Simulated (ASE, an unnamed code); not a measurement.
# Localised basis functions on hcp Mg, size series (36 atoms), part 2 of 2

Aim: test how closely localised support functions follow the reference on hcp Mg, size series (36 atoms), and at what cost. A setting counts as converged where the r.m.s. difference of forces stays under 1 % of the r.m.s. force.

unnamed code; Kohn-Sham DFT, PBEsol, PAW (set soft_2), plane waves.

So far: The starting structure; Plane-wave single point; Local order.

## Step 3: Local order (continued)

Local excerpt of 13 atoms (numbers count through the whole input) about Mg18, which bears the longest force; x, y, z are measured from there.

| atom | x | y | z | distance (Å) | bonds | Fx | Fy | Fz (eV/Å) |
| --- | --- | --- | --- | --- | --- | --- | --- | --- |
| Mg18 | 0.00 | 0.00 | 0.00 | 0.00 | 12 | 0.191 | -0.194 | 0.144 |
| Mg21 | -1.55 | 0.88 | -2.55 | 3.11 | 12 | -0.011 | 0.024 | -0.082 |
| Mg22 | -1.53 | 2.71 | 0.07 | 3.11 | 12 | -0.045 | 0.064 | -0.014 |
| Mg6 | -3.13 | 0.00 | 0.00 | 3.13 | 12 | -0.050 | -0.054 | 0.037 |
| Mg33 | 1.70 | 0.85 | -2.49 | 3.13 | 12 | -0.018 | 0.084 | -0.103 |
| Mg23 | -1.57 | 0.79 | 2.65 | 3.18 | 12 | 0.181 | 0.237 | -0.024 |
| Mg34 | 1.65 | 2.75 | 0.09 | 3.21 | 12 | -0.022 | -0.085 | -0.020 |
| Mg17 | 0.06 | -1.93 | -2.58 | 3.22 | 12 | -0.006 | 0.007 | 0.149 |
| Mg19 | 0.12 | -1.86 | 2.63 | 3.23 | 12 | -0.116 | -0.112 | 0.052 |
| Mg35 | 1.71 | 0.82 | 2.67 | 3.27 | 12 | -0.139 | 0.169 | -0.044 |
| Mg2 | -1.58 | -2.89 | 0.02 | 3.29 | 12 | 0.148 | 0.135 | 0.101 |
| Mg30 | 3.33 | -0.04 | 0.09 | 3.33 | 12 | -0.182 | -0.065 | -0.143 |
| Mg14 | 1.68 | -2.90 | 0.08 | 3.35 | 12 | -0.078 | 0.134 | -0.007 |

The column of bonds counts only the pairs Mg-Mg within 3.73 Å; other neighbours, such as metal atoms beside each other in a compound, aren't counted, and periodic images can show an atom twice.

## Step 4: Support functions medium

The cell is solved in localised support functions. The level medium gives here a grid of 48×48×48 points and a radius of 4.27 Å.

This step: Kohn-Sham DFT, PBEsol, PAW (set soft_2), localised support functions (medium) (unnamed code).

The input, input.yaml:

```yaml
crystal:
  lattice:
    - [9.627, 0.0, 0.0]
    - [-4.8135, 8.33723, 0.0]
    - [0.0, 0.0, 10.422]
  atoms:
    [... the 36 atom lines of step 2 ...]
kpoints:
  mp_grid: { grid: [2, 2, 2] }
hamiltonian:
  xc: pbesol
scf:
  occupations: { method: cold, width: 0.15 }
  eigensolver: { kind: { support_functions: { accuracy: medium } } }
  max_iter: 150
output:
  forces: true
  eigenvalues: true
```

Command:

```
$ dft run input.yaml --threads 8 --pin off --max-ram 15872MiB --backend cpu --events-out ev --progress --plain --runs-dir out
```

Numbers of over 12 decimals in the logs are rounded to 6 here.

Output:

```text
Warning: scf.eigensolver.kind.support_functions: disabling space-group detection — the functions' gradient is summed over unrotated k-points, so no spatial operation reduces the k-mesh or symmetrises the density; time reversal is kept, so that k and −k are solved as one point where they differ and the mesh holds both, and exact exchange and, on two spinor components, a DFT+U term hold to it where the run has them: [...]
settings of this run that can trade accuracy for cost: scf.eigensolver.kind.support_functions [...]
[...]
Crystal: 36 atoms, lattice volume = 836.496 Å³
Basis set: ecut = 420 eV, 16349 PW (Γ), exchange–correlation on 144×144×144 points (8 copies of the dense FFT grid, shifted against one another)
Bands: 216, of which v1, the nominal top of the filled ones, is band 180 counted from 1 (179 counted from 0)
Symmetry: 1 space group operations
k-points: 8
[...]
Eigensolver: Support functions (medium, 48×48×48 points, laid for a spacing of at most 0.246777 Å, radius 4.267005 Å, 1 species' potentials softened for the grid, 1 wholly corrected for its errors in the mean over positions, 1 with the egg-box correction, energy correction by stochastic trace)
[...]
SCF iter   1: F=—  HF=-68796.444850 eV  |F-HF|=—  |Δ(HF+E_count)|=         —  Δρ=6.75e-3  dr2=6.89e-1  ethr=1.00e-1
[...]
SCF iter   8: F=—  HF=-68832.244200 eV  |F-HF|=—  |Δ(HF+E_count)|=   5.13e-3  S|Δr|=    0.00e0  Δρ=3.53e-5  dr2=1.25e-5  ethr=2.03e-8  κ⁻¹=9.1e-7(r=6)
SCF iter   9: F=-68832.246933 eV  HF=-68832.246933 eV  |F-HF|=1.91e-7  |Δ(HF+E_count)|=   2.73e-3  S|Δr|=    0.00e0  Δρ=7.41e-6  dr2=3.41e-7  ethr=3.46e-9
SCF 1 converged in 9 iterations: F = -68832.269016 eV  dr2 = 3.41e-7
[...]
SCF converged after 9 iterations
[...]
Free energy (F): -68832.269016 eV
[...]
Internal energy: -68832.369302 eV  (E = F + TS)
E sigma→0 (E₀):  -68832.302445 eV
Entropy (-TS):   0.100286 eV (2.786 meV/atom)
Fermi energy:    5.363861 eV
[...]
Σ components = -68832.269016   (vs F -68832.269016, Δ=0.00e0)
--- Forces (eV/Å), atoms counted from 1 ---
  atom   1  Mg     0.09821030    -0.02350368    -0.17603754
  atom   2  Mg     0.14773746     0.13534699     0.10100308
  atom   3  Mg     0.03034351     0.05966668    -0.10051165
  atom   4  Mg    -0.11225727     0.07999327    -0.14363356
[...]
atom  36  Mg     0.03863153    -0.10670416     0.18421443
  max |Σ_I F_I| component: 1.93e-3 eV/Å
--- Band table (eV; the first three rows and the last of 8) ---
[...]
```

It took 66 s on 8 threads of Arm Neoverse V1, shared host; peak memory 2.2 GiB.

The program notes that the band table was not solved further than the SCF left it and it switched symmetry off.

Keys that differ from the reference: support_functions.accuracy = "medium" and scf.max_iter = 150.

Forces differ from the reference by 0.40 meV/Å r.m.s., 0.35 % of their size, within a tolerance of 1 %; the energy by -0.25 meV/atom. It took 66 s and 9 cycles; the reference's time can't be set against it, since the two runs asked for unlike analyses.

## Step 5: What each setting buys

Each row is set against the plane-wave reference (Kohn-Sham DFT, PBEsol, PAW (set soft_2), plane waves; r.m.s. force component 0.114 eV/Å). Energies are set beside the reference only for runs with its functional, potentials and electron count. Times are for 8 threads of Arm Neoverse V1, shared host. The reference's time includes the DOS, the stress and grids, which some other runs skip.

| run | Δ force, r.m.s. (meV/Å) | share of r.m.s. force (%) | Δ energy (meV/atom) | cycles | time | host memory (GiB) |
| --- | --- | --- | --- | --- | --- | --- |
| reference | - | - | - | 6 | 20 s | 4.9 |
| support functions medium | 0.399 | 0.350 | -0.254 | 9 | 66 s | 2.2 |

## Step 6: Results

* free energy per atom: -1912.0072 eV/atom
* density: 1.737 g/cm³
* pressure: -0.9413 GPa
* r.m.s. force component: 0.114 eV/Å
* wall time of the 2 DFT runs: 86 s

In words: Against plane waves at 420 eV, the forces differ by 0.40 meV/Å (0.35 %) with support functions medium. At 36 atoms the run with support functions medium takes roughly 3.3 times the time of plane waves (whose run also made extra analyses, so the like-for-like ratio is larger), in 9 SCF cycles against 6. Differences between support functions and plane waves include what basis error the plane-wave run still has.

22 levels are partly filled, by over 2 % (on the run's k-points), as in a metal. With the cutoffs above, all Mg atoms have 12 bonded neighbours.

**Limits.** The geometry was built by rule, was displaced at random and isn't relaxed at this level: its force components are 0.11 eV/Å r.m.s.

[Logs are printed without paths, hosts, clocks, repeated set-up lines and the standing remarks that a program may print on its own settings, such as how far it seeks lower states.]

[Hosts, paths, dates, database ids (printed as entryN), source tags and the programs' standing remarks are cut or masked in the printed files.]
